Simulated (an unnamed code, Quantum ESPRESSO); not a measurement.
# Mo (Im-3m): electron–phonon coupling with Quantum ESPRESSO, part 2 of 5

Each step names its level of theory.

So far. Step 2 (Relaxation): The largest force is now zero by symmetry and the largest stress component 9.7e-5 GPa. Step 3 (Second program, ground state): With these potentials, mesh and smearing the cell is at -1.5 GPa, so it is not at its own rest, or the cutoff leaves a Pulay stress. The relaxed cell has a = 3.163 Å (conventional setting).

## (4) Second program, linear response: Fermi–Dirac smearing of 0.1 eV

Level of this step: DFT PBE, scalar-relativistic, plane waves, GBRV ultrasoft pseudopotentials (Quantum ESPRESSO).

ph.x gives each mode's frequency and linewidth; λ of a mode follows from Gaussian double-delta sums over the k mesh, here at four widths.

Input file ph.in:

```
phonons and couplings
 &inputph
    prefix='x',
    outdir='./tmp',
    tr2_ph=1.0d-15,
    fildyn='x.dyn',
    fildvscf='dvscf',
    ldisp=.true.,
    nq1=3,
    nq2=3,
    nq3=3,
    electron_phonon='simple',
    el_ph_ngauss=0,
    el_ph_sigma=0.00734986,
    el_ph_nsigma=4,
    alpha_mix(1)=0.5,
    amass(1)=95.95,
 /
```

Started as:

```sh
$ OMP_NUM_THREADS=1 mpirun -n 4 ph.x -nk 4 -in ph.in > ph.x.log
```

Log:

```text
[banner, memory and clock lines left out]
Program PHONON v.7.5

     ./tmp/x.save/

     IMPORTANT: XC functional enforced from input :
     Exchange-correlation= PBE
                           (   1   4   3   4   0   0   0)
     Any further DFT definition will be discarded
     Please, verify this is what you really want

     G-vector sticks info

     Reading collected, re-writing distributed wavefunctions in ./tmp/

     Dynamical matrices for ( 3, 3, 3)  uniform grid of q-points
     (   4 q-points):
       N         xq(1)         xq(2)         xq(3)
       1   0.000000000   0.000000000   0.000000000
       2   0.288675135   0.288675135   0.000000000
       3   0.577350269   0.288675135   0.288675135
       4  -0.000000000  -0.000000000   0.577350269

     Number and degeneracy of irreps per q-point
       N         xq(1)         xq(2)         xq(3)   N irreps
       1   0.000000000   0.000000000   0.000000000       1
        3
       2   0.288675135   0.288675135   0.000000000       3
     No degeneracy
       3   0.577350269   0.288675135   0.288675135       2
        1   2
       4  -0.000000000  -0.000000000   0.577350269       2
        1   2

     Saving dvscf to file. Distribute only q points, not irreducible representations.

     Calculation of q =    0.0000000   0.0000000   0.0000000

     phonons and couplings

     bravais-lattice index     =            0
     lattice parameter (alat)  =       5.1769  a.u.
     unit-cell volume          =     106.8052 (a.u.)^3
     number of atoms/cell      =            1
     number of atomic types    =            1
     kinetic-energy cut-off    =      45.0000  Ry
     charge density cut-off    =     360.0000  Ry
     convergence threshold     =      1.0E-15
     beta                      =       0.5000
     number of iterations used =            4
     Exchange-correlation= PBE
                           (   1   4   3   4   0   0   0)

     celldm(1)=    5.17692  celldm(2)=    0.00000  celldm(3)=    0.00000
     celldm(4)=    0.00000  celldm(5)=    0.00000  celldm(6)=    0.00000

     crystal axes: (cart. coord. in units of alat)
               a(1) = ( -0.5774  0.5774  0.5774 )
               a(2) = (  0.5774 -0.5774  0.5774 )
               a(3) = (  0.5774  0.5774 -0.5774 )

     reciprocal axes: (cart. coord. in units 2 pi/alat)
               b(1) = ( -0.0000  0.8660  0.8660 )
               b(2) = (  0.8660 -0.0000  0.8660 )
               b(3) = (  0.8660  0.8660  0.0000 )

     Atoms inside the unit cell:

     Cartesian axes

     site n.  atom      mass           positions (alat units)
        1  Mo     95.9500   tau(    1) = (    0.00000    0.00000    0.00000  )

     Computing dynamical matrix for
                    q = (   0.0000000   0.0000000   0.0000000 )

     49 Sym.Ops. (with q -> -q+G )

     G cutoff =  244.3912  (  12215 G-vectors)     FFT grid: ( 32, 32, 32)
     G cutoff =  122.1956  (   4321 G-vectors)  smooth grid: ( 24, 24, 24)

     number of k points=    72  Fermi-Dirac smearing, width (Ry)=  0.0073

     PseudoPot. # 1 for Mo read from file:
     ./pseudo/Mo.upf
     Pseudo is Ultrasoft + core correction, Zval = 14.0
     Using radial grid of  889 points,  6 beta functions with:
                l(1) =   0
                l(2) =   0
                l(3) =   1
                l(4) =   1
                l(5) =   2
                l(6) =   2
     Q(r) pseudized with  6 coefficients,  rinner =    1.000   1.000   1.000
                                                       1.000   1.000

     Mode symmetry, O_h (m-3m)  point group:

     Atomic displacements:
     There are    1 irreducible representations

     Representation     1      3 modes -  To be done

     Alpha used in Ewald sum =   2.8000

     Representation #   1 modes #   1   2   3

     Self-consistent Calculation

     Pert. #  1: Fermi energy shift (Ry) =     6.0315E-26     1.8808E-37
     Pert. #  2: Fermi energy shift (Ry) =     4.3082E-26     5.0154E-37
     Pert. #  3: Fermi energy shift (Ry) =    -1.4890E-25     7.8366E-38

      thresh= 1.000E-02 alpha_mix =  0.500 |ddv_scf|^2 =  3.822E-06

     Pert. #  1: Fermi energy shift (Ry) =     1.0340E-24     0.0000E+00
     Pert. #  2: Fermi energy shift (Ry) =     1.9301E-24    -4.4081E-39
     Pert. #  3: Fermi energy shift (Ry) =    -9.0473E-26    -3.6734E-39

      thresh= 1.955E-04 alpha_mix =  0.500 |ddv_scf|^2 =  1.469E-07

     Pert. #  1: Fermi energy shift (Ry) =     1.9387E-26    -1.2245E-40
     Pert. #  2: Fermi energy shift (Ry) =     3.0158E-26    -9.7958E-40
     Pert. #  3: Fermi energy shift (Ry) =     4.2544E-26    -2.0204E-39

      thresh= 3.833E-05 alpha_mix =  0.500 |ddv_scf|^2 =  2.312E-09

     Pert. #  1: Fermi energy shift (Ry) =    -6.6778E-26     0.0000E+00
     Pert. #  2: Fermi energy shift (Ry) =    -2.7142E-25    -3.0612E-41
     Pert. #  3: Fermi energy shift (Ry) =    -1.2292E-25    -1.4541E-40

      thresh= 4.808E-06 alpha_mix =  0.500 |ddv_scf|^2 =  8.874E-12

     Pert. #  1: Fermi energy shift (Ry) =    -5.3853E-26     2.8699E-42
     Pert. #  2: Fermi energy shift (Ry) =    -2.5849E-26    -2.7742E-41
     Pert. #  3: Fermi energy shift (Ry) =     1.1578E-26    -2.0089E-41

      thresh= 2.979E-07 alpha_mix =  0.500 |ddv_scf|^2 =  7.767E-13

     Pert. #  1: Fermi energy shift (Ry) =     6.8932E-26     2.1046E-41
     Pert. #  2: Fermi energy shift (Ry) =    -2.5849E-26    -9.5662E-43
     Pert. #  3: Fermi energy shift (Ry) =    -6.1931E-27     4.1135E-41

      thresh= 8.813E-08 alpha_mix =  0.500 |ddv_scf|^2 =  2.962E-15

     Pert. #  1: Fermi energy shift (Ry) =    -1.3356E-25    -4.4005E-41
     Pert. #  2: Fermi energy shift (Ry) =    -5.6007E-26     5.7397E-42
     Pert. #  3: Fermi energy shift (Ry) =    -4.2544E-26    -9.5662E-42

      thresh= 5.442E-09 alpha_mix =  0.500 |ddv_scf|^2 =  1.126E-17

     End of self-consistent calculation

     Convergence has been achieved

     Number of q in the star =    1
     List of q in the star:
          1   0.000000000   0.000000000   0.000000000

     Diagonalizing the dynamical matrix

     q = (    0.000000000   0.000000000   0.000000000 )

 **************************************************************************
     freq (    1) =       0.056640 [THz] =       1.889316 [cm-1]
     freq (    2) =       0.056640 [THz] =       1.889316 [cm-1]
     freq (    3) =       0.056640 [THz] =       1.889316 [cm-1]
 **************************************************************************

     Mode symmetry, O_h (m-3m)  point group:

     freq (   1-   3) =          1.9  [cm-1]   --> T_1u G_15  G_4- I

     Gaussian Broadening:   0.007 Ry, ngauss=   0
[...]
G-vector sticks info

     Title:
     phonons and couplings

     bravais-lattice index     =            0
     lattice parameter (alat)  =       5.1769  a.u.
     unit-cell volume          =     106.8052 (a.u.)^3
     number of atoms/cell      =            1
     number of atomic types    =            1
     number of electrons       =        14.00
     number of Kohn-Sham states=           14
     kinetic-energy cutoff     =      45.0000  Ry
     charge density cutoff     =     360.0000  Ry
     Exchange-correlation= PBE
                           (   1   4   3   4   0   0   0)

     celldm(1)=   5.176919  celldm(2)=   0.000000  celldm(3)=   0.000000
     celldm(4)=   0.000000  celldm(5)=   0.000000  celldm(6)=   0.000000

     crystal axes: (cart. coord. in units of alat)
               a(1) = (  -0.577350   0.577350   0.577350 )
               a(2) = (   0.577350  -0.577350   0.577350 )
               a(3) = (   0.577350   0.577350  -0.577350 )

     reciprocal axes: (cart. coord. in units 2 pi/alat)
               b(1) = ( -0.000000  0.866025  0.866025 )
               b(2) = (  0.866025 -0.000000  0.866025 )
               b(3) = (  0.866025  0.866025  0.000000 )

     PseudoPot. # 1 for Mo read from file:
     ./pseudo/Mo.upf
     Pseudo is Ultrasoft + core correction, Zval = 14.0
     Using radial grid of  889 points,  6 beta functions with:
[...]
l(5) =   2
                l(6) =   2
     Q(r) pseudized with  6 coefficients,  rinner =    1.000   1.000   1.000
                                                       1.000   1.000

     atomic species   valence    mass     pseudopotential
     Mo               14.00    95.95000     Mo( 1.00)

     48 Sym. Ops., with inversion, found

   Cartesian axes

     site n.     atom                  positions (alat units)
         1        Mo     tau(   1) = (   0.0000000   0.0000000   0.0000000  )

     number of k points=   588  Fermi-Dirac smearing, width (Ry)=  0.0073

     Number of k-points >= 100: set verbosity='high' to print them.

     Dense  grid:    12215 G-vectors     FFT dimensions: (  32,  32,  32)

     Smooth grid:     4321 G-vectors     FFT dimensions: (  24,  24,  24)

     The potential is recalculated from file :
     ./tmp/_ph0/x.q_4/x.save/charge-density

     Starting wfcs are   13 atomic +    1 random wfcs

     Band Structure Calculation
     Davidson diagonalization with overlap

     ethr =  7.14E-11,  avg # of iterations = 13.2

     End of band structure calculation

     Number of k-points >= 100: set verbosity='high' to print the bands.

     the Fermi energy is    21.0211 ev

     Writing config to output data dir ./tmp/_ph0/x.q_4/x.save/ :
     XML data file

     phonons and couplings

     bravais-lattice index     =            0
     lattice parameter (alat)  =       5.1769  a.u.
     unit-cell volume          =     106.8052 (a.u.)^3
     number of atoms/cell      =            1
     number of atomic types    =            1
     kinetic-energy cut-off    =      45.0000  Ry
     charge density cut-off    =     360.0000  Ry
     convergence threshold     =      1.0E-15
     beta                      =       0.5000
     number of iterations used =            4
     Exchange-correlation= PBE
                           (   1   4   3   4   0   0   0)

     celldm(1)=    5.17692  celldm(2)=    0.00000  celldm(3)=    0.00000
     celldm(4)=    0.00000  celldm(5)=    0.00000  celldm(6)=    0.00000

     crystal axes: (cart. coord. in units of alat)
               a(1) = ( -0.5774  0.5774  0.5774 )
               a(2) = (  0.5774 -0.5774  0.5774 )
               a(3) = (  0.5774  0.5774 -0.5774 )

     reciprocal axes: (cart. coord. in units 2 pi/alat)
               b(1) = ( -0.0000  0.8660  0.8660 )
               b(2) = (  0.8660 -0.0000  0.8660 )
               b(3) = (  0.8660  0.8660  0.0000 )

     Atoms inside the unit cell:

     Cartesian axes

     site n.  atom      mass           positions (alat units)
        1  Mo     95.9500   tau(    1) = (    0.00000    0.00000    0.00000  )

     Computing dynamical matrix for
                    q = (  -0.0000000  -0.0000000   0.5773503 )

      8 Sym.Ops. (no q -> -q+G )

     G cutoff =  244.3912  (  12215 G-vectors)     FFT grid: ( 32, 32, 32)
     G cutoff =  122.1956  (   4321 G-vectors)  smooth grid: ( 24, 24, 24)

     number of k points=   588  Fermi-Dirac smearing, width (Ry)=  0.0073

     PseudoPot. # 1 for Mo read from file:
     ./pseudo/Mo.upf
     Pseudo is Ultrasoft + core correction, Zval = 14.0
     Using radial grid of  889 points,  6 beta functions with:
                l(1) =   0
                l(2) =   0
                l(3) =   1
                l(4) =   1
                l(5) =   2
                l(6) =   2
     Q(r) pseudized with  6 coefficients,  rinner =    1.000   1.000   1.000
                                                       1.000   1.000

     Mode symmetry, C_4v (4mm)  point group:

     Atomic displacements:
     There are    2 irreducible representations

     Representation     1      1 modes -  To be done

     Representation     2      2 modes -  To be done

     Alpha used in Ewald sum =   2.8000

     Representation #   1 mode #   1

     Self-consistent Calculation

[...]
End of self-consistent calculation

     Convergence has been achieved

     Representation #   2 modes #   2   3

     Self-consistent Calculation

      thresh= 1.000E-02 alpha_mix =  0.500 |ddv_scf|^2 =  3.265E-05

      thresh= 5.714E-04 alpha_mix =  0.500 |ddv_scf|^2 =  9.999E-08

      thresh= 3.162E-05 alpha_mix =  0.500 |ddv_scf|^2 =  1.086E-08

      thresh= 1.042E-05 alpha_mix =  0.500 |ddv_scf|^2 =  3.173E-10

      thresh= 1.781E-06 alpha_mix =  0.500 |ddv_scf|^2 =  1.856E-12

      thresh= 1.363E-07 alpha_mix =  0.500 |ddv_scf|^2 =  5.805E-14

      thresh= 2.409E-08 alpha_mix =  0.500 |ddv_scf|^2 =  3.137E-15

      thresh= 5.601E-09 alpha_mix =  0.500 |ddv_scf|^2 =  4.092E-17

     End of self-consistent calculation

     Convergence has been achieved

     Number of q in the star =    6
     List of q in the star:
          1  -0.000000000  -0.000000000   0.577350269
          2   0.577350269   0.000000000  -0.000000000
          3  -0.577350269   0.000000000   0.000000000
          4   0.000000000   0.577350269  -0.000000000
          5   0.000000000  -0.577350269   0.000000000
          6   0.000000000   0.000000000  -0.577350269

     Diagonalizing the dynamical matrix

     q = (   -0.000000000  -0.000000000   0.577350269 )

 **************************************************************************
     freq (    1) =       5.441032 [THz] =     181.493289 [cm-1]
     freq (    2) =       5.441032 [THz] =     181.493289 [cm-1]
     freq (    3) =       7.717358 [THz] =     257.423350 [cm-1]
 **************************************************************************

     Mode symmetry, C_4v (4mm)  point group:

     freq (   1-   2) =        181.5  [cm-1]   --> E    G_5 D_5
     freq (   3-   3) =        257.4  [cm-1]   --> A_1  G_1 D_1

     Gaussian Broadening:   0.007 Ry, ngauss=   0
     DOS =  2.247926 states/spin/Ry/Unit Cell at Ef= 21.023093 eV
     double delta at Ef = 18.329742
[...]
Gaussian Broadening:   0.015 Ry, ngauss=   0
     DOS =  2.108357 states/spin/Ry/Unit Cell at Ef= 21.024686 eV
     double delta at Ef =  8.549864
[...]
lambda(    2)=  0.0905   gamma=    5.39 GHz
     lambda(    3)=  0.1648   gamma=   19.76 GHz

     Gaussian Broadening:   0.022 Ry, ngauss=   0
     DOS =  2.903881 states/spin/Ry/Unit Cell at Ef= 21.019056 eV
     double delta at Ef = 16.064224
     lambda(    1)=  0.2197   gamma=   18.03 GHz
     lambda(    2)=  0.2197   gamma=   18.03 GHz
     lambda(    3)=  0.1486   gamma=   24.54 GHz

     Gaussian Broadening:   0.029 Ry, ngauss=   0
     DOS =  3.622288 states/spin/Ry/Unit Cell at Ef= 21.014332 eV
     double delta at Ef = 29.595955
     lambda(    1)=  0.3177   gamma=   32.54 GHz
     lambda(    2)=  0.3177   gamma=   32.54 GHz
     lambda(    3)=  0.2039   gamma=   42.01 GHz
```

Numbers from this step:

```
highest frequency, solved or plainly interpolated : 257.4 cm⁻¹
omega log against width                           : 28.84, 25.88, 24.6, 24.43 meV, at widths 0.1 to 0.4 eV
```

As ph.x prints them, no sum rule imposed; at the zone centre the sum is no linewidth. Double-delta sums:

```
    q1      q2       q3  star  mode  omega (meV)  lambda_q, sigma 0.1 eV  lambda_q, sigma 0.2 eV  lambda_q, sigma 0.3 eV  lambda_q, sigma 0.4 eV  half width at sigma 0.2 (meV)
     0       0        0     1     1       0.2342                       0                       0                       0                       0                              0
     0       0        0     1     2       0.2342                       0                       0                       0                       0                              0
     0       0        0     1     3       0.2342                       0                       0                       0                       0                              0
     0       0   0.3333    12     1        17.86                 1.00e-4                  0.0265                  0.0596                  0.0782                       0.004136
     0       0   0.3333    12     2        20.32                 1.00e-4                  0.0265                  0.0547                  0.0719                       0.005335
     0       0   0.3333    12     3        28.24                  0.0073                  0.0811                  0.1338                  0.1319                        0.03151
     0  0.3333   0.3333     8     1        25.93                  0.2303                  0.0728                  0.0426                  0.0564                        0.02382
     0  0.3333   0.3333     8     2        27.91                  0.1052                   0.045                  0.0579                  0.0852                        0.01708
     0  0.3333   0.3333     8     3        27.91                  0.1052                   0.045                  0.0579                  0.0852                        0.01708
0.3333  0.3333  -0.3333     6     1         22.5                 3.00e-4                  0.0905                  0.2197                  0.3177                        0.02229
0.3333  0.3333  -0.3333     6     2         22.5                 3.00e-4                  0.0905                  0.2197                  0.3177                        0.02229
0.3333  0.3333  -0.3333     6     3        31.92                   0.418                  0.1648                  0.1486                  0.2039                        0.08172
```

Mean over the q mesh without its centre; few wavevectors enter, so none of the widths can be taken as converged. The coupling constant λ, lambda by Gaussian width:

```
Gaussian width (eV)  coupling constant λ, lambda
              0.100                        0.236
              0.200                        0.192
              0.300                        0.299
              0.400                        0.394
```

λ runs from 0.236 at 0.1 eV to 0.394 at 0.4 eV.

[end of part 2 of 5]

[Logs are printed without paths, hosts, clocks, repeated set-up lines and the standing remarks that a program may print on its own settings, such as how far it seeks lower states.]

[Hosts, paths, dates, database ids (printed as entryN), source tags and the programs' standing remarks are cut or masked in the printed files.]
